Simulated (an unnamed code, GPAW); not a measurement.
# Cutoff, mesh and smearing for a 2-layer slab of Ca(100)

Aim: the settings at which the work function of a 2-layer slab of Ca(100) stops moving.

Method: unnamed-code plane waves; slab in vacuum with a dipole correction, relaxation, in the first sound run; inputs show where later runs differ, in GPAW 26.7.0 and the unnamed code.

## (1) The structure

The cell holds 2 atoms: 2 Ca. Its edges and angles: a = 3.946 Å, b = 3.946 Å, c = 16.790 Å, α = 90.0°, β = 90.0°, γ = 90.0°. Vacuum lies along c.

## (2) Relaxing the atoms

The atoms are relaxed first, since the surface dipole, and with it the work function, follows the positions of the outer layers. The lowest 1 atoms are held at bulk positions and keep their forces.

Contents of input.yaml:

```yaml
crystal:
  lattice:
    - [3.945655839, 0.0, 0.0]
    - [0.0, 3.945655839, 0.0]
    - [0.0, 0.0, 16.79]
  atoms:
    - { symbol: Ca, position: [0.5, 0.5, 0.4169148303] }
    - { symbol: Ca, position: [0.0, 0.0, 0.5830851697] }
kpoints:
  mp_grid: { grid: [8, 8, 1] }
hamiltonian:
  xc: pbe
scf:
  occupations: { method: fermi_dirac, width: 0.1 }
efield:
  axis: 3
  dipole_correction: true
  ramp_width: 0.05
relax:
  f_tol: 0.02
  max_steps: 60
  constraints: [{ sites: [0] }]
output:
  write_potential: true
  write_density: true
  volumetric_format: npy
```

Command:

```sh
dft run input.yaml --threads 4 --pin off --max-ram 8192MiB --backend cpu --events-out ev --progress --plain --runs-dir out
```

Numbers of over 12 decimals in the logs are rounded to 6 here.

Output:

```text
Engine: dft, x86_64-unknown-linux-gnu
Pseudopotentials: kind: paw
Pseudopotential: Ca, paw, valence charge 10, recommended cutoff 420 eV (normal), Ca.paw
Functional definition: PBE
  parameter kappa = 0.804
  parameter beta = 0.066725
  exchange = pbe_x(kappa = kappa, mu = beta*pi^2/3)
  correlation = pbe_c(beta = beta)
Crystal: 2 atoms, lattice volume = 261.390 Å³
Basis set: ecut = 420 eV, 5129 PW (Γ), exchange–correlation on 54×54×240 points (8 copies of the dense FFT grid, shifted against one another)
Bands: 14, of which v1, the nominal top of the filled ones, is band 10 counted from 1 (9 counted from 0)
Symmetry: 8 space group operations
k-points: 15 of 64
Non-local potential: Ca, projectors of the file, l = 0: 3, l = 1: 2, l = 2: 2
PAW form: soft (Blöchl's): semilocal exchange-correlation on the pseudo side does not see the compensation charge
PAW one-centre angular grid: Ca, 110 points (default); XC on 64 Gauss nodes
Initial density: superposition of atomic densities (neutral atoms: chi_scale 0, normalization atom), corrected by the library's trained network
Initial wavefunctions: pseudopotential atomic-orbital guess
Functional: x = pbe(κ = 0.804, μ = 0.219515), c = pbe(β = 0.066725)
SCF iter   1: F=—  HF=-3632.868551 eV  |F-HF|=—  |Δ(HF+E_count)|=         —  Δρ=1.75e-3  dr2=6.97e-2  ethr=1.77e-3  p=0.000 e·Å  D=1.58e-14 V/Å  ΔV_dip=-0.00 eV  dr2_dipole=1.38e-8  V_vac-E_F(+/−)=2.74/2.74 eV  ⟨swp⟩=8.8  Hψ=1559  notcnv=0
efield: sawtooth ramp at fractional position 0.9750 (placed from the atoms, in the widest stretch of the axis that holds none; the zero of the levels goes with the place), width 0.0500; the density the first Hamiltonian is built on has a dipole p = 0.000 e·Å; the dipole correction subtracts the counter field D = 1.58e-14 V/Å, which shifts the + side's vacuum level by -0.00 eV against the − side's; the planar-averaged density in the ramp window peaks in size at 8.3e-5 e/Å³
preconditioner: auto → LDOS  [metal: Δε(μ)=0.052 eV  Ē_g=2.132 eV  σ=0.100 eV  W_gap=0.13  n_scr=28 (ndim 8)  ℏωp=4.6 eV  f_vac=0.525  D(μ)=2.79/eV (n_scr^D=6)  β→1.0]
SCF iter   2: F=—  HF=-3632.863068 eV  |F-HF|=—  |Δ(HF+E_count)|=   5.48e-3  Δρ=8.66e-4  dr2=6.44e-3  ethr=3.48e-4  p=-0.000 e·Å  D=-5.23e-5 V/Å  ΔV_dip=0.00 eV  dr2_dipole=5.34e-7  V_vac-E_F(+/−)=2.77/2.77 eV  ⟨swp⟩=1.7  Hψ=368  notcnv=0
SCF iter   3: F=—  HF=-3632.862853 eV  |F-HF|=—  |Δ(HF+E_count)|=   2.15e-4  Δρ=4.23e-4  dr2=9.20e-4  ethr=3.22e-5  p=0.000 e·Å  D=4.29e-6 V/Å  ΔV_dip=-0.00 eV  dr2_dipole=5.06e-7  V_vac-E_F(+/−)=2.73/2.73 eV  ⟨swp⟩=2.0  Hψ=331  notcnv=0
SCF iter   4: F=—  HF=-3632.862660 eV  |F-HF|=—  |Δ(HF+E_count)|=   1.93e-4  Δρ=7.40e-5  dr2=5.44e-5  ethr=4.60e-6  p=0.000 e·Å  D=2.75e-5 V/Å  ΔV_dip=-0.00 eV  dr2_dipole=4.34e-8  V_vac-E_F(+/−)=2.72/2.72 eV  ⟨swp⟩=2.1  Hψ=310  notcnv=0
iter 5 did not close the SCF: its close was put off for the readings that it lacked (scf_convergence_deferred on its scf_iter line)
SCF iter   5: F=-3632.862666 eV  HF=-3632.862665 eV  |F-HF|=4.71e-7  |Δ(HF+E_count)|=   5.16e-6  Δρ=1.28e-5  dr2=8.97e-7  ethr=2.72e-7  p=0.000 e·Å  D=2.08e-5 V/Å  ΔV_dip=-0.00 eV  dr2_dipole=2.24e-9  V_vac-E_F(+/−)=2.71/2.71 eV  ⟨swp⟩=2.0  Hψ=239  notcnv=0
SCF iter   6: F=-3632.862666 eV  HF=-3632.862666 eV  |F-HF|=1.56e-10  |Δ(HF+E_count)|=   6.35e-7  Δρ=3.21e-6  dr2=7.66e-8  ethr=4.49e-9  p=0.000 e·Å  D=9.86e-6 V/Å  ΔV_dip=-0.00 eV  dr2_dipole=3.79e-10  V_vac-E_F(+/−)=2.71/2.71 eV  ⟨swp⟩=7.1  Hψ=1602  notcnv=0
WARN: efield: at this solve's end the planar-averaged density reaches 1.12e-5 e/Å³ inside the ramp window [0.9154, 0.0846] (bound 1e-5 e/Å³); the window's nearer edge stands 5.58 Å from this solve's nearest atom along the axis. Its work functions, free energy, forces, stress, dipole, levels and responses can be off, and this figure does not tell by how much. A short vacuum, a low `basis.ecutwfc` or `basis.ecutrho_ratio` and negative occupations (`scf.occupations.method`) can put density there. See the manual's quickstart, § The vacuum guard
SCF 1 converged in 6 iterations: F = -3632.862666 eV  dr2 = 7.66e-8
  greatest PAW one-centre occupation: 0.996 electrons in one spin orbital (limit 2), on the Ca atom at site 0 (counted from 0), in its partial waves of l = 0
relax step   1: F+E_penalty+E_count = -3632.86266574 eV  Δ(F+E_penalty+E_count) = +0.000e0 eV  max|allowed force component| = 2.274e-1 eV/Å  Δτ_max = 0.0000 Å  (6 SCF iters, dr2 threshold 1.00e-5 eV, accepted)
Initial density: handed on by an earlier stage of this run
Initial wavefunctions: those handed on with the density
iter 1 solved again at ethr=1.79e-4 eV; its pass at ethr=3.10e-3 eV (dr2=3.58e-2 eV) is discarded
SCF iter   1: F=—  HF=-3632.885454 eV  |F-HF|=—  |Δ(HF+E_count)|=         —  Δρ=1.40e-3  dr2=4.01e-2  ethr=1.79e-4  p=0.000 e·Å  D=9.73e-6 V/Å  ΔV_dip=-0.00 eV  dr2_dipole=8.83e-3  V_vac-E_F(+/−)=2.76/2.76 eV  ⟨swp⟩=1.2  Hψ=1246  notcnv=0
efield: sawtooth ramp at fractional position 0.9750 (handed on by an earlier solve), width 0.0500; the density the first Hamiltonian is built on has a dipole p = 0.000 e·Å; the dipole correction subtracts the counter field D = 9.73e-6 V/Å, which shifts the + side's vacuum level by -0.00 eV against the − side's; the planar-averaged density in the ramp window peaks in size at 1.1e-5 e/Å³
preconditioner: auto → LDOS  [metal: Δε(μ)=0.071 eV  Ē_g=2.193 eV  σ=0.100 eV  W_gap=0.18  n_scr=28 (ndim 8)  ℏωp=4.6 eV  f_vac=0.535  D(μ)=2.64/eV (n_scr^D=6)  β→1.0]
SCF iter   2: F=—  HF=-3632.882102 eV  |F-HF|=—  |Δ(HF+E_count)|=   3.35e-3  Δρ=7.91e-4  dr2=7.73e-3  ethr=1.79e-4  p=0.010 e·Å  D=6.90e-3 V/Å  ΔV_dip=-0.12 eV  dr2_dipole=2.39e-3  V_vac-E_F(+/−)=2.60/2.72 eV  ⟨swp⟩=2.7  Hψ=354  notcnv=0
SCF iter   3: F=—  HF=-3632.881023 eV  |F-HF|=—  |Δ(HF+E_count)|=   1.08e-3  Δρ=2.63e-4  dr2=5.65e-4  ethr=3.86e-5  p=0.003 e·Å  D=1.93e-3 V/Å  ΔV_dip=-0.03 eV  dr2_dipole=4.96e-5  V_vac-E_F(+/−)=2.68/2.71 eV  ⟨swp⟩=2.1  Hψ=309  notcnv=0
SCF iter   4: F=—  HF=-3632.881068 eV  |F-HF|=—  |Δ(HF+E_count)|=   4.53e-5  Δρ=8.50e-5  dr2=6.30e-5  ethr=2.83e-6  p=0.001 e·Å  D=1.03e-3 V/Å  ΔV_dip=-0.02 eV  dr2_dipole=7.38e-7  V_vac-E_F(+/−)=2.69/2.70 eV  ⟨swp⟩=2.2  Hψ=326  notcnv=0
SCF iter   5: F=-3632.881068 eV  HF=-3632.881069 eV  |F-HF|=1.00e-6  |Δ(HF+E_count)|=   6.07e-7  Δρ=2.00e-5  dr2=2.52e-6  ethr=1.62e-8  p=0.000 e·Å  D=1.22e-4 V/Å  ΔV_dip=-0.00 eV  dr2_dipole=1.56e-7  V_vac-E_F(+/−)=2.70/2.70 eV  ⟨swp⟩=8.9  Hψ=1674  notcnv=0
WARN: efield: at this solve's end the planar-averaged density reaches 1.08e-5 e/Å³ inside the ramp window [0.9154, 0.0846] (bound 1e-5 e/Å³); the window's nearer edge stands 5.58 Å from this solve's nearest atom along the axis. Its work functions, free energy, forces, stress, dipole, levels and responses can be off, and this figure does not tell by how much. A short vacuum, a low `basis.ecutwfc` or `basis.ecutrho_ratio` and negative occupations (`scf.occupations.method`) can put density there. See the manual's quickstart, § The vacuum guard
SCF 2 converged in 5 iterations: F = -3632.881068 eV  dr2 = 2.52e-6
relax step   2: F+E_penalty+E_count = -3632.88106801 eV  Δ(F+E_penalty+E_count) = -1.840e-2 eV  max|allowed force component| = 1.151e-1 eV/Å  Δτ_max = 0.1064 Å  (5 SCF iters, dr2 threshold 3.23e-6 eV, accepted)
SCF iter   1: F=—  HF=-3632.889535 eV  |F-HF|=—  |Δ(HF+E_count)|=         —  Δρ=1.34e-3  dr2=3.54e-2  ethr=2.09e-3  p=0.000 e·Å  D=1.36e-4 V/Å  ΔV_dip=-0.00 eV  dr2_dipole=9.97e-3  V_vac-E_F(+/−)=2.75/2.75 eV  ⟨swp⟩=4.9  Hψ=928  notcnv=0
efield: sawtooth ramp at fractional position 0.9686 (placed anew in the vacuum of the place that an earlier solve handed on: the zero of the levels moves with the ramp), width 0.0500; the density the first Hamiltonian is built on has a dipole p = 0.000 e·Å; the dipole correction subtracts the counter field D = 1.36e-4 V/Å, which shifts the + side's vacuum level by -0.00 eV against the − side's; the planar-averaged density in the ramp window peaks in size at 8.6e-6 e/Å³
preconditioner: auto → LDOS  [metal: Δε(μ)=0.088 eV  Ē_g=2.220 eV  σ=0.100 eV  W_gap=0.22  n_scr=28 (ndim 8)  ℏωp=4.6 eV  f_vac=0.543  D(μ)=2.64/eV (n_scr^D=6)  β→1.0]
SCF iter   2: F=—  HF=-3632.886805 eV  |F-HF|=—  |Δ(HF+E_count)|=   2.73e-3  Δρ=7.31e-4  dr2=5.03e-3  ethr=1.77e-4  p=0.010 e·Å  D=7.16e-3 V/Å  ΔV_dip=-0.12 eV  dr2_dipole=2.52e-3  V_vac-E_F(+/−)=2.63/2.75 eV  ⟨swp⟩=1.7  Hψ=356  notcnv=0
SCF iter   3: F=—  HF=-3632.886272 eV  |F-HF|=—  |Δ(HF+E_count)|=   5.34e-4  Δρ=3.01e-4  dr2=8.66e-4  ethr=2.51e-5  p=0.002 e·Å  D=1.49e-3 V/Å  ΔV_dip=-0.02 eV  dr2_dipole=9.98e-5  V_vac-E_F(+/−)=2.69/2.71 eV  ⟨swp⟩=2.1  Hψ=322  notcnv=0
SCF iter   4: F=—  HF=-3632.886196 eV  |F-HF|=—  |Δ(HF+E_count)|=   7.59e-5  Δρ=1.04e-4  dr2=7.82e-5  ethr=4.33e-6  p=0.001 e·Å  D=6.29e-4 V/Å  ΔV_dip=-0.01 eV  dr2_dipole=6.45e-6  V_vac-E_F(+/−)=2.69/2.70 eV  ⟨swp⟩=2.4  Hψ=343  notcnv=0
SCF iter   5: F=—  HF=-3632.886274 eV  |F-HF|=—  |Δ(HF+E_count)|=   7.80e-5  Δρ=3.00e-5  dr2=1.20e-5  ethr=3.91e-7  p=0.000 e·Å  D=2.60e-4 V/Å  ΔV_dip=-0.00 eV  dr2_dipole=9.30e-7  V_vac-E_F(+/−)=2.69/2.70 eV  ⟨swp⟩=2.7  Hψ=353  notcnv=0
SCF iter   6: F=-3632.886274 eV  HF=-3632.886274 eV  |F-HF|=2.55e-7  |Δ(HF+E_count)|=   6.03e-8  Δρ=1.07e-5  dr2=4.90e-7  ethr=4.14e-9  p=0.000 e·Å  D=2.39e-5 V/Å  ΔV_dip=-0.00 eV  dr2_dipole=1.12e-8  V_vac-E_F(+/−)=2.70/2.70 eV  ⟨swp⟩=8.5  Hψ=1578  notcnv=0
SCF 3 converged in 6 iterations: F = -3632.886274 eV  dr2 = 4.90e-7
  greatest PAW one-centre occupation: 0.996 electrons in one spin orbital (limit 2), on the Ca atom at site 1 (counted from 0), in its partial waves of l = 0
relax step   3: F+E_penalty+E_count = -3632.88627361 eV  Δ(F+E_penalty+E_count) = -5.206e-3 eV  max|allowed force component| = 2.263e-2 eV/Å  Δτ_max = 0.1088 Å  (6 SCF iters, dr2 threshold 8.28e-7 eV, accepted)
SCF iter   1: F=—  HF=-3632.886504 eV  |F-HF|=—  |Δ(HF+E_count)|=         —  Δρ=2.41e-4  dr2=1.12e-3  ethr=4.75e-5  p=0.000 e·Å  D=2.39e-5 V/Å  ΔV_dip=-0.00 eV  dr2_dipole=2.15e-4  V_vac-E_F(+/−)=2.69/2.69 eV  ⟨swp⟩=3.3  Hψ=623  notcnv=0
efield: sawtooth ramp at fractional position 0.9686 (handed on by an earlier solve), width 0.0500; the density the first Hamiltonian is built on has a dipole p = 0.000 e·Å; the dipole correction subtracts the counter field D = 2.39e-5 V/Å, which shifts the + side's vacuum level by -0.00 eV against the − side's; the planar-averaged density in the ramp window peaks in size at 7.7e-6 e/Å³
preconditioner: auto → LDOS  [metal: Δε(μ)=0.067 eV  Ē_g=2.203 eV  σ=0.100 eV  W_gap=0.17  n_scr=28 (ndim 8)  ℏωp=4.6 eV  f_vac=0.540  D(μ)=2.66/eV (n_scr^D=6)  β→1.0]
SCF iter   2: F=—  HF=-3632.886419 eV  |F-HF|=—  |Δ(HF+E_count)|=   8.49e-5  Δρ=1.45e-4  dr2=1.89e-4  ethr=5.60e-6  p=-0.001 e·Å  D=-7.45e-4 V/Å  ΔV_dip=0.01 eV  dr2_dipole=1.55e-5  V_vac-E_F(+/−)=2.71/2.70 eV  ⟨swp⟩=1.9  Hψ=368  notcnv=0
SCF iter   3: F=—  HF=-3632.886388 eV  |F-HF|=—  |Δ(HF+E_count)|=   3.03e-5  Δρ=5.09e-5  dr2=2.12e-5  ethr=9.44e-7  p=-0.000 e·Å  D=-2.27e-4 V/Å  ΔV_dip=0.00 eV  dr2_dipole=3.30e-6  V_vac-E_F(+/−)=2.70/2.70 eV  ⟨swp⟩=2.1  Hψ=327  notcnv=0
SCF iter   4: F=—  HF=-3632.886467 eV  |F-HF|=—  |Δ(HF+E_count)|=   7.85e-5  Δρ=1.44e-5  dr2=2.13e-6  ethr=1.06e-7  p=-0.000 e·Å  D=-1.49e-4 V/Å  ΔV_dip=0.00 eV  dr2_dipole=9.10e-8  V_vac-E_F(+/−)=2.70/2.70 eV  ⟨swp⟩=2.5  Hψ=341  notcnv=0
SCF iter   5: F=-3632.886467 eV  HF=-3632.886467 eV  |F-HF|=2.26e-8  |Δ(HF+E_count)|=   3.96e-9  Δρ=3.78e-6  dr2=8.53e-8  ethr=5.00e-10  p=-0.000 e·Å  D=-2.77e-5 V/Å  ΔV_dip=0.00 eV  dr2_dipole=9.21e-10  V_vac-E_F(+/−)=2.70/2.70 eV  ⟨swp⟩=7.6  Hψ=1472  notcnv=0
SCF 4 converged in 5 iterations: F = -3632.886467 eV  dr2 = 8.53e-8
relax step   4: F+E_penalty+E_count = -3632.88646685 eV  Δ(F+E_penalty+E_count) = -1.932e-4 eV  max|allowed force component| = 1.144e-3 eV/Å  Δτ_max = 0.0178 Å  (5 SCF iters, accepted)
NSCF: frozen V_eff on 15 k-points
the band table was solved once a step of the walk had ended and its energy, with any forces and stress, was formed, with the checks that follow a solve (1742 applications of the Hamiltonian). They found nothing against the state; the energy, forces and stress were not computed again (output.eigenvalues in the input reference)
WARN: The output density's exchange-correlation potential varies sharply where the density is thin. Do not read a vacuum level from v_tot or v_xc, or from such a field of the output density. On a cell that repeats whose density bears no net charge and no dipole along the vacuum's axis use v_es (v_loc + v_h of the components); under efield.dipole_correction with no amplitude use v_es + v_field, which holds any externa [...]
SCF converged after 5 iterations
Free energy (F): -3632.886467 eV
Harris-Foulkes:  -3632.886467 eV  (|F-HF|=2.26e-8)
Internal energy: -3632.800215 eV  (E = F + TS)
E sigma→0 (E₀):  -3632.843341 eV
Entropy (-TS):   -0.086252 eV (-43.126 meV/atom)
Fermi energy:    -0.074341 eV
Dipole field:    D = -0.000063 V/Å  (p = -0.000092 e·Å, saw-weighted, corrected)
Work function:   Φ+ = 2.6984 eV   Φ− = 2.6974 eV
Levels:          The Fermi level and band energies are counted from a zero that moves with the ramp; work functions are not
--- Per-component energies (eV) ---
  E_band       = -457.908769
  E_kinetic    = 549.333031
  E_local      = -5045.762439  (includes V_loc(G=0)·N_el)
  E_nonlocal   = 127.360519
  E_hartree    = 2188.563864
  E_xc         = -270.524389
  E_vxc        = -337.074763  (∫ρ·V_xc dr)
  E_paw        = -1716.419377  (= ΣΔE_a)
  E_vpaw       = -128.892077  (= ΣTr[D̂ρ^β])
  E_aug_tail   = -0.000012  (compensation charges beyond the density's cutoff)
  E_efield     = 0.000000  (sawtooth field / dipole correction)
  E_vefield    = 0.000011  (∫n·V_field dr)
  E_ewald      = 534.648589
  E_smearing   = -0.086252  (= −TS)
  E_closure    = 0.000000  (closes the sum)
  Σ components = -3632.886467   (vs F -3632.886467, Δ=0.00e0)
--- Forces (eV/Å), atoms counted from 1 ---
  atom   1  Ca     0.00000000     0.00000000     0.00120396
  atom   2  Ca    -0.00000000     0.00000000    -0.00114406
  max |Σ_I F_I| component: 5.99e-5 eV/Å
--- Band table (eV; the first three rows and the last of 15) ---
  k-point 0: bands = [... 6 lower, -23.4627, -23.4627, -3.5084, -1.7463, 0.2741, 0.5374, 0.6527, 1.5666]
  k-point 1: bands = [... 6 lower, -23.4724, -23.4633, -3.3391, -1.5891, 0.3482, 0.5196, 0.7418, 1.5809]
  k-point 2: bands = [... 6 lower, -23.4897, -23.4652, -2.8505, -1.1480, 0.3151, 0.5210, 1.0036, 1.5655]
  k-point 14: bands = [... 6 lower, -23.5108, -23.5108, -0.1567, -0.1567, 0.3549, 0.3549, 1.7368, 1.7368]
--- Relaxed structure (4 steps of the walk, 4 accepted, 0 SCFs on fresh bases) ---
  F+E_penalty+E_count = -3632.88646685 eV   max|allowed force component| = 1.144e-3 eV/Å
  atoms:
    - { symbol: Ca, position: [0.5, 0.5, 0.416915] }
    - { symbol: Ca, position: [0, 0.0, 0.571328] }
```

The job ended after 3 s (4 threads of AMD EPYC 9R14 (Zen 4), shared host; peak memory 0.51 GiB).

Step by step:

```
step  energy less that of the first step (eV)  largest force component (eV/Å)
   1                                   0.0000                          0.2274
   2                                  -0.0184                          0.1151
   3                                  -0.0236                          0.0226
   4                                  -0.0238                          0.0011
```

The run keeps the 8 symmetry operations that it works with, so distortions that break them were not tested.

The atoms that moved most (Å):

```
atom     dx     dy      dz  length
 Ca2  0.000  0.000  -0.197   0.197
```

Final coordinates:

```xyz
2
Lattice="3.9457 0.0000 0.0000 0.0000 3.9457 0.0000 0.0000 0.0000 16.7900" Properties=species:S:1:pos:R:3
Ca    1.9728    1.9728    7.0000
Ca    0.0000    0.0000    9.5926
```

This step gave:

- free energy: -3632.8865 eV
- smearing term TS: 0.08625 eV
- symmetry operations: 8
- upper work function: 2.698 eV
- lower work function: 2.697 eV
- dipole along the normal: -9.15e-5 e·Å
- dipole field: -6.34e-5 V/Å
- vacuum level above: 2.624 eV
- vacuum level below: 2.623 eV

Electrostatic potential energy of an electron (with the applied field's), less the Fermi level, planar mean against z:

z (Å), electrostatic potential energy of an electron (with the applied field's), less the Fermi level, planar mean (eV) and a bar from the least value:
```
        0       2.70 ##############################
        1       2.70 ##############################
        2       2.70 ##############################
        3       2.69 ##############################
        4       2.61 ##############################
        5       2.12 ############################
        6      -0.35 #####################
        7      -7.77 
        8      -0.24 ######################
        9      -3.31 #############
       10      -5.50 #######
       11       1.12 #########################
       12       2.43 #############################
       13       2.66 ##############################
       14       2.69 ##############################
       15       2.70 ##############################
       16       2.70 ##############################
```

Valence density, planar mean against z:

```
z (Å)  valence density, planar mean (e/Å³)
  2.0                               3.7e-5
  2.5                               1.0e-4
  3.0                               2.7e-4
  3.5                               7.0e-4
  4.0                              0.00178
  4.5                              0.00425
  5.0                              0.00930
  5.5                               0.0188
  6.0                               0.0510
  6.5                                0.278
  7.0                                0.552
  7.5                                0.286
  8.0                               0.0791
  8.5                               0.0714
  9.0                                0.222
  9.5                                0.539
 10.0                                0.351
 10.5                               0.0681
 11.0                               0.0216
 11.5                               0.0106
 12.0                              0.00496
 12.5                              0.00211
 13.0                               8.4e-4
 13.5                               3.3e-4
 14.0                               1.2e-4
 14.5                               4.5e-5
```

The relaxation lowered the energy of the cell by 0.0238 eV.

(Continued in part 2 of 3.)

[Logs are printed without paths, hosts, clocks, repeated set-up lines and the standing remarks that a program may print on its own settings, such as how far it seeks lower states.]

[Hosts, paths, dates, database ids (printed as entryN), source tags and the programs' standing remarks are cut or masked in the printed files.]
